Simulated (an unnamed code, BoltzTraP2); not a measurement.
# Band extrema and thermoelectric coefficients of K3SeF (invented, antiperovskite type)

How do electrons and holes move in K3SeF (invented, antiperovskite type)? Find the band edges, their curvature and the transport coefficients against doping.

Calculated with the unnamed code; DFT PBE, scalar-relativistic, plane waves, PAW.

## (1) Set-up

It takes space group Pm-3m (No. 221, cubic). Conventional cell: a = 6.720 Å, b = 6.720 Å, c = 6.720 Å, α = 90.00°, β = 90.00°, γ = 90.00°. F has 12 K at 4.75 Å nearest. Nearest to Se lie 6 K at 3.36 Å. Nearest to K lie 2 Se at 3.36 Å. Farther neighbours and most contacts between anions are not listed.

As a file:

```cif
data_structure
_symmetry_space_group_name_H-M 'Pm-3m'
_symmetry_Int_Tables_number 221
_cell_length_a 6.7200
_cell_length_b 6.7200
_cell_length_c 6.7200
_cell_angle_alpha 90.000
_cell_angle_beta 90.000
_cell_angle_gamma 90.000
_cell_volume 303.46
loop_
_atom_site_label
_atom_site_type_symbol
_atom_site_symmetry_multiplicity
_atom_site_Wyckoff_symbol
_atom_site_fract_x
_atom_site_fract_y
_atom_site_fract_z
_atom_site_occupancy
F1 F 1 a 0.00000 0.00000 0.00000 1
Se1 Se 1 b 0.50000 0.50000 0.50000 1
K1 K 3 c 0.50000 0.50000 0.00000 1
```

## (2) A first look on a coarse mesh

A coarse mesh with broad smearing shows cheaply whether there is a gap and how far the cell is from rest. The later settings follow from it.

The input, input.yaml:

```yaml
crystal:
  lattice:
    - [6.72, 0.0, 0.0]
    - [0.0, 6.72, 0.0]
    - [0.0, 0.0, 6.72]
  atoms:
    - { symbol: F, position: [0.0, 0.0, 0.0] }
    - { symbol: Se, position: [0.5, 0.5, 0.5] }
    - { symbol: K, position: [0.5, 0.5, 0.0] }
    - { symbol: K, position: [0.5, 0.0, 0.5] }
    - { symbol: K, position: [0.0, 0.5, 0.5] }
kpoints:
  mp_grid: { grid: [4, 4, 4] }
hamiltonian:
  xc: pbe
scf:
  occupations: { method: gaussian, width: 0.1 }
output:
  forces: true
  stress: true
  eigenvalues: true
```

Command:

```console
> dft run input.yaml --threads 4 --pin off --max-ram 9216MiB --backend cpu --events-out ev --progress --plain --runs-dir out
```

Numbers of over 12 decimals in the logs are rounded to 6 here.

Output:

```text
Engine: dft, x86_64-unknown-linux-gnu
Pseudopotentials: kind: paw
Pseudopotential: F, paw, valence charge 7, recommended cutoff 420 eV (normal), F.paw
Pseudopotential: Se, paw, valence charge 16, recommended cutoff 420 eV (normal), Se.paw
Pseudopotential: K, paw, valence charge 9, recommended cutoff 420 eV (normal), K.paw
Functional definition: PBE
  parameter kappa = 0.804
  parameter beta = 0.066725
  exchange = pbe_x(kappa = kappa, mu = beta*pi^2/3)
  correlation = pbe_c(beta = beta)
Crystal: 5 atoms, lattice volume = 303.464 Å³
Basis set: ecut = 420 eV, 6031 PW (Γ), exchange–correlation on 90×90×90 points (8 copies of the dense FFT grid, shifted against one another)
Bands: 30, of which v1, the nominal top of the filled ones, is band 25 counted from 1 (24 counted from 0)
Symmetry: 48 space group operations
Space group: Pm-3m (ITA 221), of the structure as read, at distance tolerance 6.7e-5 Å
k-points: 10 of 64
Non-local potential: F, projectors of the file, l = 0: 2, l = 1: 2, l = 2: 1
Non-local potential: Se, projectors of the file, l = 0: 2, l = 1: 2, l = 2: 3, l = 3: 1
Non-local potential: K, projectors of the file, l = 0: 3, l = 1: 2, l = 2: 2
PAW form: soft (Blöchl's): semilocal exchange-correlation on the pseudo side does not see the compensation charge
PAW one-centre angular grid: F, 110 points (default); XC on 64 Gauss nodes
PAW one-centre angular grid: Se, 590 points (default); XC on 64 Gauss nodes
PAW one-centre angular grid: K, 110 points (default); XC on 64 Gauss nodes
Initial density: superposition of atomic densities (neutral atoms: chi_scale 0, normalization atom), corrected by the library's trained network
Initial wavefunctions: pseudopotential atomic-orbital guess
Functional: x = pbe(κ = 0.804, μ = 0.219515), c = pbe(β = 0.066725)
SCF iter   1: F=—  HF=-10894.090138 eV  |F-HF|=—  |Δ(HF+E_count)|=         —  Δρ=1.34e-3  dr2=1.38e-2  ethr=1.77e-3  ⟨swp⟩=6.5  Hψ=1421  notcnv=0
preconditioner: auto → Resta (q_TF=auto, 2.020 Å⁻¹)  ε∞=1.9  [insulator: Δε(μ)=1.721 eV  Ē_g=12.490 eV  σ=0.100 eV  W_gap=1.00  n_scr=32 (ndim 8)  ℏωp=12.1 eV  f_vac=0.465  D(μ)=0.00/eV (n_scr^D=0)  ε∞_Penn≈1.9]
SCF iter   2: F=—  HF=-10894.088721 eV  |F-HF|=—  |Δ(HF+E_count)|=   1.42e-3  Δρ=4.16e-4  dr2=1.28e-3  ethr=2.76e-5  ⟨swp⟩=2.0  Hψ=435  notcnv=0
SCF iter   3: F=—  HF=-10894.089432 eV  |F-HF|=—  |Δ(HF+E_count)|=   7.11e-4  Δρ=2.99e-4  dr2=5.27e-4  ethr=2.56e-6  ⟨swp⟩=2.0  Hψ=540  notcnv=0
automatic band count: iteration 3 solves 29 bands in place of 30: the levels show a gap, and the empty bands left out lie too high to hold charge; the band table lists the bands solved (type scf.n_extra_bands for more)
SCF iter   4: F=—  HF=-10894.089954 eV  |F-HF|=—  |Δ(HF+E_count)|=   5.22e-4  Δρ=3.27e-4  dr2=2.49e-4  ethr=1.05e-6  ⟨swp⟩=2.0  Hψ=460  notcnv=0
SCF iter   5: F=—  HF=-10894.089968 eV  |F-HF|=—  |Δ(HF+E_count)|=   1.44e-5  Δρ=1.20e-4  dr2=4.40e-5  ethr=4.98e-7  ⟨swp⟩=2.0  Hψ=460  notcnv=0
SCF iter   6: F=—  HF=-10894.090286 eV  |F-HF|=—  |Δ(HF+E_count)|=   3.18e-4  Δρ=2.54e-5  dr2=2.61e-6  ethr=8.80e-8  ⟨swp⟩=2.0  Hψ=460  notcnv=0
SCF iter   7: F=-10894.090289 eV  HF=-10894.090289 eV  |F-HF|=9.30e-8  |Δ(HF+E_count)|=   3.24e-6  Δρ=2.30e-6  dr2=1.35e-8  ethr=2.00e-10  ⟨swp⟩=5.3  Hψ=1389  notcnv=0
SCF 1 converged in 7 iterations: F = -10894.090289 eV  dr2 = 1.35e-8
  greatest PAW one-centre occupation: 1.000 electrons in one spin orbital (limit 2), on the Se atom at site 1 (counted from 0), in its partial waves of l = 2
SCF converged after 7 iterations
Free energy (F): -10894.090289 eV
Harris-Foulkes:  -10894.090289 eV  (|F-HF|=9.30e-8)
Internal energy: -10894.090289 eV  (E = F + TS)
E sigma→0 (E₀):  -10894.090289 eV
Fermi energy:    0.435399 eV
--- Per-component energies (eV) ---
  E_band       = -962.482941
  E_kinetic    = 1081.548792
  E_local      = -6985.758720  (includes V_loc(G=0)·N_el)
  E_nonlocal   = -485.103805
  E_hartree    = 3026.531543
  E_xc         = -588.517335
  E_vxc        = -693.594411  (∫ρ·V_xc dr)
  E_paw        = -4456.435455  (= ΣΔE_a)
  E_vpaw       = 67.359340  (= ΣTr[D̂ρ^β])
  E_aug_tail   = 0.001466  (compensation charges beyond the density's cutoff)
  E_ewald      = -2486.356776
  E_smearing   = -0.000000  (= −TS)
  E_closure    = 0.000000  (closes the sum)
  Σ components = -10894.090289   (vs F -10894.090289, Δ=0.00e0)
--- Forces (eV/Å), atoms counted from 1 ---
  atom   1  F     -0.00000000    -0.00000000     0.00000000
  atom   2  Se     0.00000000    -0.00000000    -0.00000000
  atom   3  K     -0.00000000    -0.00000000    -0.00000000
  atom   4  K     -0.00000000    -0.00000000    -0.00000000
  atom   5  K      0.00000000    -0.00000000     0.00000000
  max |Σ_I F_I| component: 4.62e-29 eV/Å
--- Stress (GPa, compression-positive) ---
       -1.555088       0.000000       0.000000
       -0.000000      -1.555088       0.000000
        0.000000       0.000000      -1.555088
  P = ⅓ Tr σ = -1.5551 GPa (-15.551 kbar)
--- Band table (eV; the first three rows and the last of 10) ---
  k-point 0: bands = [... 21 lower, -0.5720, -0.4180, -0.4180, -0.4180, 1.2807, 3.6431, 3.6431, 4.3963]
  k-point 1: bands = [... 21 lower, -0.5664, -0.4716, -0.4358, -0.4358, 1.6205, 3.3502, 3.8959, 4.3454]
  k-point 2: bands = [... 21 lower, -0.5591, -0.4965, -0.4553, -0.4553, 2.1942, 2.6810, 4.3058, 4.3058]
  k-point 9: bands = [... 21 lower, -0.9836, -0.4739, -0.4739, -0.4739, 3.6777, 3.6777, 3.6777, 4.0603]
```

Run time: 0.57 s. Hardware: 4 threads of AMD EPYC 9R45, shared host; peak memory 0.66 GiB.

In the SCF lines HF is the Harris–Foulkes energy and dr2 the Hartree energy of the density residual, in eV; the loop may stop once dr2 is under the threshold and the program's other checks hold. Hψ counts applications of the Hamiltonian.

This step gave:

```yaml
free_energy: -10894.0903 eV
pressure: -1.555 GPa
energy_per_atom: -2178.8181 eV
volume_per_atom: 60.69 Å³
vbm_k: 0, 0, 0
cbm_k: 0, 0, 0
gap_on_the_ground_state_mesh: 1.699 eV
direct_gap_on_the_ground_state_mesh: 1.699 eV
```

The cell starts stretched (-1.6 GPa), and the mesh shows a gap of 1.70 eV.

## (3) Relaxing the structure, k-mesh 4×4×4

Band edges move by tens of meV for each per cent of volume, so cell and ions are relaxed before anything is read from the bands.

input.yaml: that of step 2 with these lines changed.

```diff
@@ -16,3 +16,3 @@
 scf:
-  occupations: { method: gaussian, width: 0.1 }
+  occupations: { method: gaussian, width: 0.02 }
 output:
@@ -21 +21,6 @@
   eigenvalues: true
+relax:
+  adjacent_minimum: "off"
+  f_tol: 0.005
+  max_steps: 80
+  cell: { stress_tol: 0.05 }
```

Output:

```text
[...]
Crystal: 5 atoms, lattice volume = 303.464 Å³
Basis set: ecut = 420 eV, 6031 PW (Γ), exchange–correlation on 90×90×90 points (8 copies of the dense FFT grid, shifted against one another)
Bands: 30, of which v1, the nominal top of the filled ones, is band 25 counted from 1 (24 counted from 0)
Symmetry: 48 space group operations
[...]
k-points: 10 of 64
[...]
SCF iter   1: F=—  HF=-10894.089984 eV  |F-HF|=—  |Δ(HF+E_count)|=         —  Δρ=1.34e-3  dr2=1.38e-2  ethr=1.77e-3  ⟨swp⟩=7.4  Hψ=1465  notcnv=0
[...]
SCF iter   7: F=-10894.090289 eV  HF=-10894.090289 eV  |F-HF|=9.77e-8  |Δ(HF+E_count)|=   3.21e-6  Δρ=2.52e-6  dr2=1.71e-8  ethr=2.00e-10  ⟨swp⟩=8.3  Hψ=1496  notcnv=0
SCF 1 converged in 7 iterations: F = -10894.090289 eV  dr2 = 1.71e-8
[...]
relax step   1: F+E_penalty+E_count = -10894.09028938 eV  Δ(F+E_penalty+E_count) = +0.000e0 eV  max|allowed force component| = 2.282e-29 eV/Å  Δτ_max = 0.0000 Å  P = -1.555 GPa  Ω = 303.464 Å³  (7 SCF iters, dr2 threshold 1.00e-7 eV, accepted)
Crystal: 5 atoms, lattice volume = 285.461 Å³
Basis set: ecut = 420 eV, 5575 PW (Γ), exchange–correlation on 90×90×90 points (8 copies of the dense FFT grid, shifted against one another)
[...]
iter 1 solved again at ethr=3.53e-4 eV; its pass at ethr=3.10e-3 eV (dr2=1.77e-1 eV) is discarded
[...]
SCF iter   8: F=-10894.257602 eV  HF=-10894.257602 eV  |F-HF|=2.91e-8  |Δ(HF+E_count)|=   3.39e-7  Δρ=6.35e-6  dr2=1.75e-7  ethr=1.00e-9  ⟨swp⟩=8.8  Hψ=1259  notcnv=0
SCF 2 converged in 8 iterations: F = -10894.257602 eV  dr2 = 1.75e-7
relax step   2: F+E_penalty+E_count = -10894.25760174 eV  Δ(F+E_penalty+E_count) = -1.673e-1 eV  max|allowed force component| = 1.012e-29 eV/Å  Δτ_max = 0.0000 Å  P = -1.320 GPa  Ω = 285.461 Å³  energy of the carried Pulay correction = +5.006e-3 eV  (8 SCF iters, dr2 threshold 5.00e-7 eV, accepted)
Crystal: 5 atoms, lattice volume = 245.186 Å³
Basis set: ecut = 420 eV, 4801 PW (Γ), exchange–correlation on 90×90×90 points (8 copies of the dense FFT grid, shifted against one another)
[...]
SCF iter   9: F=-10894.496632 eV  HF=-10894.496632 eV  |F-HF|=1.88e-8  |Δ(HF+E_count)|=   1.90e-7  Δρ=1.75e-6  dr2=1.68e-8  ethr=1.00e-9  ⟨swp⟩=9.1  Hψ=1253  notcnv=0
SCF 3 converged in 9 iterations: F = -10894.496632 eV  dr2 = 1.68e-8
relax step   3: F+E_penalty+E_count = -10894.49663158 eV  Δ(F+E_penalty+E_count) = -2.390e-1 eV  max|allowed force component| = 1.830e-29 eV/Å  Δτ_max = 0.0000 Å  P = -0.345 GPa  Ω = 245.186 Å³  energy of the carried Pulay correction = +1.740e-2 eV  (9 SCF iters, dr2 threshold 5.00e-7 eV, accepted)
[...]
relax step   4: F+E_penalty+E_count = -10894.50886748 eV  Δ(F+E_penalty+E_count) = -1.224e-2 eV  max|allowed force component| = 8.046e-30 eV/Å  Δτ_max = 0.0000 Å  P = +0.137 GPa  Ω = 233.563 Å³  energy of the carried Pulay correction = +2.132e-2 eV  (7 SCF iters, dr2 threshold 2.97e-7 eV, accepted)
[...]
relax step   5: F+E_penalty+E_count = -10894.50903373 eV  Δ(F+E_penalty+E_count) = -1.662e-4 eV  max|allowed force component| = 5.673e-30 eV/Å  Δτ_max = 0.0000 Å  P = -0.008 GPa  Ω = 236.750 Å³  energy of the carried Pulay correction = +2.023e-2 eV  (7 SCF iters, dr2 threshold 4.67e-8 eV, accepted)
[...]
relax step   6: F+E_penalty+E_count = -10894.50402500 eV  Δ(F+E_penalty+E_count) = +5.009e-3 eV  max|allowed force component| = 3.589e-30 eV/Å  Δτ_max = 0.0000 Å  P = -0.063 GPa  Ω = 236.750 Å³  stress off target by 6.26e-2 GPa  SCF on the basis re-selected at this cell (its energy is not comparable with the rows above)  (7 SCF iters)
[...]
relax step   7: F+E_penalty+E_count = -10894.50472000 eV  Δ(F+E_penalty+E_count) = -6.950e-4 eV  max|allowed force component| = 6.423e-30 eV/Å  Δτ_max = 0.0000 Å  P = -0.002 GPa  Ω = 235.446 Å³  energy of the carried Pulay correction = +4.317e-4 eV  (7 SCF iters, dr2 threshold 9.79e-9 eV, accepted)
[...]
SCF iter   6: F=-10894.504208 eV  HF=-10894.504208 eV  |F-HF|=9.09e-12  |Δ(HF+E_count)|=  1.62e-10  Δρ=4.77e-8  dr2=7.78e-12  ethr=1.00e-12  ⟨swp⟩=3.9  Hψ=890  notcnv=0
SCF 8 converged in 6 iterations: F = -10894.504208 eV  dr2 = 7.78e-12
relax step   8: F+E_penalty+E_count = -10894.50420812 eV  Δ(F+E_penalty+E_count) = +5.119e-4 eV  max|allowed force component| = 4.194e-30 eV/Å  Δτ_max = 0.0000 Å  P = -0.005 GPa  Ω = 235.446 Å³  stress off target by 4.98e-3 GPa  SCF on the basis re-selected at this cell (its energy is not comparable with the rows above)  (6 SCF iters)
[...]
SCF converged after 6 iterations
Free energy (F): -10894.504208 eV
[...]
Internal energy: -10894.504208 eV  (E = F + TS)
E sigma→0 (E₀):  -10894.504208 eV
Fermi energy:    1.476236 eV
[...]
--- Stress (GPa, compression-positive) ---
       -0.004980       0.000000       0.000000
        0.000000      -0.004980       0.000000
        0.000000       0.000000      -0.004980
  P = ⅓ Tr σ = -0.0050 GPa (-0.050 kbar)
--- Band table (eV; the first three rows and the last of 10) ---
  k-point 0: bands = [... 21 lower, 0.1000, 0.5247, 0.5247, 0.5247, 2.4275, 4.9800, 4.9800, 5.4791, ... 1 higher]
  k-point 1: bands = [... 21 lower, 0.1072, 0.1646, 0.4878, 0.4878, 2.8429, 4.7388, 5.2784, 5.5387, ... 1 higher]
  k-point 2: bands = [... 21 lower, 0.1158, 0.1158, 0.4502, 0.4502, 3.6229, 3.9161, 5.5905, 5.5905, ... 1 higher]
  k-point 9: bands = [... 21 lower, -0.2464, 0.0904, 0.0904, 0.0904, 5.1111, 5.1111, 5.1111, 5.2083, ... 1 higher]
--- Relaxed structure (6 steps of the walk, 6 accepted, 2 SCFs on fresh bases) ---
  F+E_penalty+E_count = -10894.50420812 eV   max|allowed force component| = 4.194e-30 eV/Å   (the final SCF, on the basis selected at the relaxed cell)
  cell:  # Å, volume = 235.4461 Å³
    - [6.174908, 0, 0]
    - [0, 6.174908, 0]
    - [0, 0, 6.174908]
  atoms:
    - { symbol: F, position: [0, 0, 0] }
    - { symbol: Se, position: [0.5, 0.5, 0.5] }
    - { symbol: K, position: [0.5, 0.5, 0] }
    - { symbol: K, position: [0.5, 0, 0.5] }
    - { symbol: K, position: [0, 0.5, 0.5] }
```

It took 4.4 s on 4 threads; peak memory 0.7 GiB; 15 s of CPU time.

The steps of the relaxation:

```
step  energy less that of the first step (eV)  largest force component (eV/Å)  pressure (GPa)  volume (Å³)
   1                                   0.0000                          0.0000           -1.56       303.46
   2                                  -0.1673                          0.0000           -1.32       285.46
   3                                  -0.4063                          0.0000           -0.34       245.19
   4                                  -0.4186                          0.0000            0.14       233.56
   5                                  -0.4187                          0.0000           -0.01       236.75
  6*                                  -0.4137                          0.0000           -0.06       236.75
   7                                  -0.4144                          0.0000            0.00       235.45
  8*                                  -0.4139                          0.0000            0.00       235.45
```

Relaxation steps marked * repeat the geometry before them on a plane-wave basis chosen anew for their cell, so energy and pressure can jump there.

Forces are held to the 48 operations that the run works with; a distortion that breaks them can't arise in this run.

| conventional cell, symmetrised | before | after | change |
| --- | --- | --- | --- |
| a (Å) | 6.720 | 6.175 | -8.1 % |
| b (Å) | 6.720 | 6.175 | -8.1 % |
| c (Å) | 6.720 | 6.175 | -8.1 % |
| volume (Å³/atom) | 60.69 | 47.09 | -22.4 % |

The relaxed structure:

```cif
data_structure
_symmetry_space_group_name_H-M 'P 1'
_symmetry_Int_Tables_number 1
_cell_length_a 6.1749
_cell_length_b 6.1749
_cell_length_c 6.1749
_cell_angle_alpha 90.000
_cell_angle_beta 90.000
_cell_angle_gamma 90.000
_cell_volume 235.45
loop_
_atom_site_label
_atom_site_type_symbol
_atom_site_fract_x
_atom_site_fract_y
_atom_site_fract_z
_atom_site_occupancy
F1 F 0.00000 0.00000 0.00000 1
Se2 Se 0.50000 0.50000 0.50000 1
K3 K 0.50000 0.50000 0.00000 1
K4 K 0.50000 0.00000 0.50000 1
K5 K 0.00000 0.50000 0.50000 1
```

Numbers from this step:

```
free energy                         : -10894.5042 eV
pressure                            : -0.004980 GPa
energy per atom                     : -2178.9008 eV
volume per atom                     : 47.09 Å³
gap on the ground-state mesh        : 1.903 eV
direct gap on the ground-state mesh : 1.903 eV
```

The relaxation ends with a pressure of 0.00 GPa.

## (4) Relaxing the structure, k-mesh 6×6×6

This relaxation starts from the cell in which the run before ended, with a plane-wave basis chosen for that cell.

input.yaml: that of step 3 with these lines changed.

```diff
@@ -2,5 +2,5 @@
   lattice:
-    - [6.72, 0.0, 0.0]
-    - [0.0, 6.72, 0.0]
-    - [0.0, 0.0, 6.72]
+    - [6.1749078393, 0.0, 0.0]
+    - [0.0, 6.1749078393, 0.0]
+    - [0.0, 0.0, 6.1749078393]
   atoms:
@@ -12,3 +12,3 @@
 kpoints:
-  mp_grid: { grid: [4, 4, 4] }
+  mp_grid: { grid: [6, 6, 6] }
 hamiltonian:
```

Output:

```text
[...]
Crystal: 5 atoms, lattice volume = 235.446 Å³
Basis set: ecut = 420 eV, 4625 PW (Γ), exchange–correlation on 90×90×90 points (8 copies of the dense FFT grid, shifted against one another)
Bands: 30, of which v1, the nominal top of the filled ones, is band 25 counted from 1 (24 counted from 0)
Symmetry: 48 space group operations
[...]
k-points: 20 of 216
[...]
cell:  # Å, volume = 235.4461 Å³
    - [6.1749078393, 0.0, 0.0]
    - [0.0, 6.1749078393, 0.0]
    - [0.0, 0.0, 6.1749078393]
  atoms:
    - { symbol: F, position: [0.0, 0.0, 0.0] }
    - { symbol: Se, position: [0.500000, 0.500000, 0.500000] }
    - { symbol: K, position: [0.500000, 0.500000, 0.0] }
    - { symbol: K, position: [0.500000, 0.0, 0.500000] }
    - { symbol: K, position: [0.0, 0.500000, 0.500000] }
[key lines of the parts left out:]
SCF converged after 5 iterations
Free energy (F): -10894.504791 eV
Fermi energy:    1.475710 eV
P = ⅓ Tr σ = -0.0064 GPa (-0.064 kbar)
```

Elapsed: 1.5 s, on 4 threads; peak memory 0.67 GiB; 5.3 s of CPU time.

Little changed from the start: no atom moved by 0.005 Å and no cell edge by 0.1 %.

This step gave:

| Quantity | Value |
| --- | --- |
| free energy | -10894.5048 eV |
| pressure | -0.006352 GPa |
| energy per atom | -2178.9010 eV |
| gap on the ground-state mesh | 1.904 eV |
| direct gap on the ground-state mesh | 1.904 eV |

The value for the gap on the ground-state mesh stays at 1.90 eV, as in step 3 (changed since: k-mesh 6×6×6).

## (5) Tighter thresholds

The runs that follow take small differences, which need a base closer to rest than an ordinary relaxation gives.

input.yaml: that of step 4 with these lines changed.

```diff
@@ -16,3 +16,3 @@
 scf:
-  occupations: { method: gaussian, width: 0.02 }
+  occupations: { method: fixed }
 output:
@@ -23,4 +23,4 @@
   adjacent_minimum: "off"
-  f_tol: 0.005
-  max_steps: 80
-  cell: { stress_tol: 0.05 }
+  f_tol: 0.001
+  max_steps: 60
+  cell: { stress_tol: 0.01 }
```

Output:

```text
[...]
Crystal: 5 atoms, lattice volume = 235.446 Å³
Basis set: ecut = 420 eV, 4625 PW (Γ), exchange–correlation on 90×90×90 points (8 copies of the dense FFT grid, shifted against one another)
Bands: 30, of which v1, the nominal top of the filled ones, is band 25 counted from 1 (24 counted from 0)
Symmetry: 48 space group operations
[...]
k-points: 20 of 216
[...]
cell:  # Å, volume = 235.4461 Å³
    - [6.1749078393, 0.0, 0.0]
    - [0.0, 6.1749078393, 0.0]
    - [0.0, 0.0, 6.1749078393]
  atoms:
    - { symbol: F, position: [0.0, 0.0, 0.0] }
    - { symbol: Se, position: [0.500000, 0.500000, 0.500000] }
    - { symbol: K, position: [0.500000, 0.500000, 0.0] }
    - { symbol: K, position: [0.500000, 0.0, 0.500000] }
    - { symbol: K, position: [0.0, 0.500000, 0.500000] }
[key lines of the parts left out:]
SCF converged after 7 iterations
Free energy (F): -10894.504791 eV
Fermi energy:    0.523798 eV
P = ⅓ Tr σ = -0.0064 GPa (-0.064 kbar)
```

Wall time 1.6 s (4 threads); peak memory 0.67 GiB.

Little changed from the start: no atom moved by 0.005 Å and no cell edge by 0.1 %.

This step gave:

| Item | Value |
| --- | --- |
| pressure | -0.006353 GPa |

(Continued in part 2 of 3.)

[Launcher and loader lines and one remark on files are left out of these logs.]

[Logs are printed without paths, hosts, clocks, repeated set-up lines and the standing remarks that a program may print on its own settings, such as how far it seeks lower states.]

[Hosts, paths, dates, database ids (printed as entryN), source tags and the programs' standing remarks are cut or masked in the printed files.]
